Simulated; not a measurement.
# Wurtzite SiC, size series (252 atoms) under strain: runs compared

Aim: relax wurtzite SiC, size series (252 atoms), then change its volume and shape to read moduli from the stress.

Computed with an electronic-structure code: Kohn-Sham DFT, PBE, PAW (set soft_2), plane waves.

## 1. The cell as built

The cell holds 252 atoms: 126 Si and 126 C. Its edges and angles: a = 9.228 Å, b = 9.228 Å, c = 35.336 Å, α = 90.0°, β = 90.0°, γ = 120.0°. It derives from SiC (wurtzite), repeated 3×3×7. Wurtzite SiC (a = 3.076 Å, c = 5.048 Å), 3 x 3 x 7 conventional cells; ideal positions.

Limits known from the start: Sampling is at Γ alone.

## 2. The reference run

The reference is a single point at the end of the relaxation.

Every strained cell starts from the geometry of this run, and its atoms are relaxed with the cell held.

Its input, with most atom lines left out:

```yaml
crystal:
  lattice:
    - [9.32021, 0.0, 0.0]
    - [-4.6601, 8.07153, 0.0]
    - [0.0, 0.0, 35.2928]
  atoms:
    - { symbol: Si, position: [1.0, 1.0, 0.00024] }
    - { symbol: C, position: [0.11111, 0.22222, 0.01762] }
    - { symbol: Si, position: [0.11111, 0.22222, 0.07166] }
    - { symbol: C, position: [1.0, 1.0, 0.08905] }
    - { symbol: Si, position: [1.0, 1.0, 0.14309] }
    - { symbol: C, position: [0.11111, 0.22222, 0.16048] }
    - { symbol: Si, position: [0.11111, 0.22222, 0.21452] }
    [... atom lines 8 to 252 left out ...]
kpoints:
  mp_grid: { grid: [1, 1, 1] }
hamiltonian:
  xc: pbe
scf:
  occupations: { method: gaussian, width: 0.025 }
output:
  forces: true
  stress: true
  populations: true
  dos:
    method: { smearing: { sigma: 0.1 } }
    de: 0.1
    projected: { site_lists: { C: [C], Si: [Si] } }
  eigenvalues: true
  write_density: true
  write_potential: true
  volumetric_format: npy
```

```
free energy per atom   : -443.4484 eV/atom
r.m.s. force component : 0.00041 eV/Å
pressure               : 0.0008562 GPa
```

Filled and empty levels are parted by 2.32 eV at Γ alone; the mesh holds the band edges only if they fold onto it, so the gap at this level can be narrower or closed, while semilocal functionals tend to narrow gaps against experiment.

## 3. The runs

Each row is one run, on 8 threads of Arm Neoverse V1, shared host. The free energy is the program's total, comparable only between runs with the same functional, potentials and atoms.

```csv
run,atoms,outcome,"ionic steps, all passes",free energy (eV),time,host memory (GiB)
Single point at the start,252,converged,-,-111747.891,29 s,4.5
Cell and atoms relaxed,252,converged,8,-111749.006,4.6 min,4.6
Single point at the relaxed geometry,252,converged,-,-111749.006,72 s,4.7
Volume -3 %,252,converged,2,-111747.346,72 s,4.6
Volume +3 %,252,converged,2,-111747.508,78 s,4.8
Volume -6 %,252,converged,2,-111742.000,72 s,4.5
Volume +6 %,252,converged,2,-111743.249,87 s,4.9
Volume -10 %,252,converged,2,-111728.132,76 s,4.3
Stretched by 1 % along x,252,converged,2,-111748.594,83 s,4.8
Compressed by 1 % along x,252,converged,3,-111748.593,1.9 min,4.7
Sheared by 2 % in xy,252,converged,3,-111748.358,2 min,4.7
```

In some runs the program notes that positions were snapped to a detected symmetry and the SCF threshold is loose for the stress.

## 4. Pressure against volume

Atoms are relaxed at each volume, in the scaled cell.

```csv
volume change (%),volume (Å³/atom),energy change (meV/atom),pressure (GPa),largest move on relaxing (Å),bonds,gap (eV)
-10,9.482,82.84,27.40,0.00,504,2.12
-6,9.904,27.80,14.82,0.00,504,2.20
-3,10.220,6.59,6.86,0.00,504,2.26
+0,10.536,0.00,0.00,-,504,2.32
+3,10.852,5.95,-5.92,0.00,504,2.37
+6,11.168,22.85,-11.01,0.00,504,2.42
```

## 5. Uniaxial strain and shear

Stress (GPa, compression positive) less that of the relaxed cell, atoms relaxed:

```csv
strain,xx,yy,zz,xy,energy change (meV/atom)
stretched by 1 % along x,-4.998,-0.879,-0.394,0.000,1.63
compressed by 1 % along x,5.086,1.064,0.503,0.000,1.64
sheared by 2 % in xy,-0.022,0.113,-0.023,-3.903,2.57
```

## 6. Outcome

The bulk modulus, from the slope of pressure against ln V over the three points nearest the relaxed volume, is 213 GPa; a quadratic over all points gives a pressure derivative of about 4.1. The gap goes from 2.12 eV at the smallest volume to 2.42 eV at the largest, +1.9 eV per unit of ln V by a straight line, on the run's k-points. In the Cartesian axes of the cell, finite differences give C11 = 504, C12 = 97.1, C13 = 44.9 and C66 = 195 GPa (the shear of 2 % is the engineering strain, εxy = 0.01).

Caveats: Strains are finite and relaxations stop at the force tolerance of the input, which can leave moduli too stiff; they are those of a static cell at zero temperature. Volumes are changed with the cell's shape held, so in an anisotropic solid the modulus lies over the one under free hydrostatic load. The program notes that the SCF threshold of the relaxations is loose for the stress.

The DFT runs together took 18 min of wall time.

[Logs are printed without paths, hosts, clocks, repeated set-up lines and the standing remarks that a program may print on its own settings, such as how far it seeks lower states.]

[Hosts, paths, dates, database ids (printed as entryN), source tags and the programs' standing remarks are cut or masked in the printed files.]
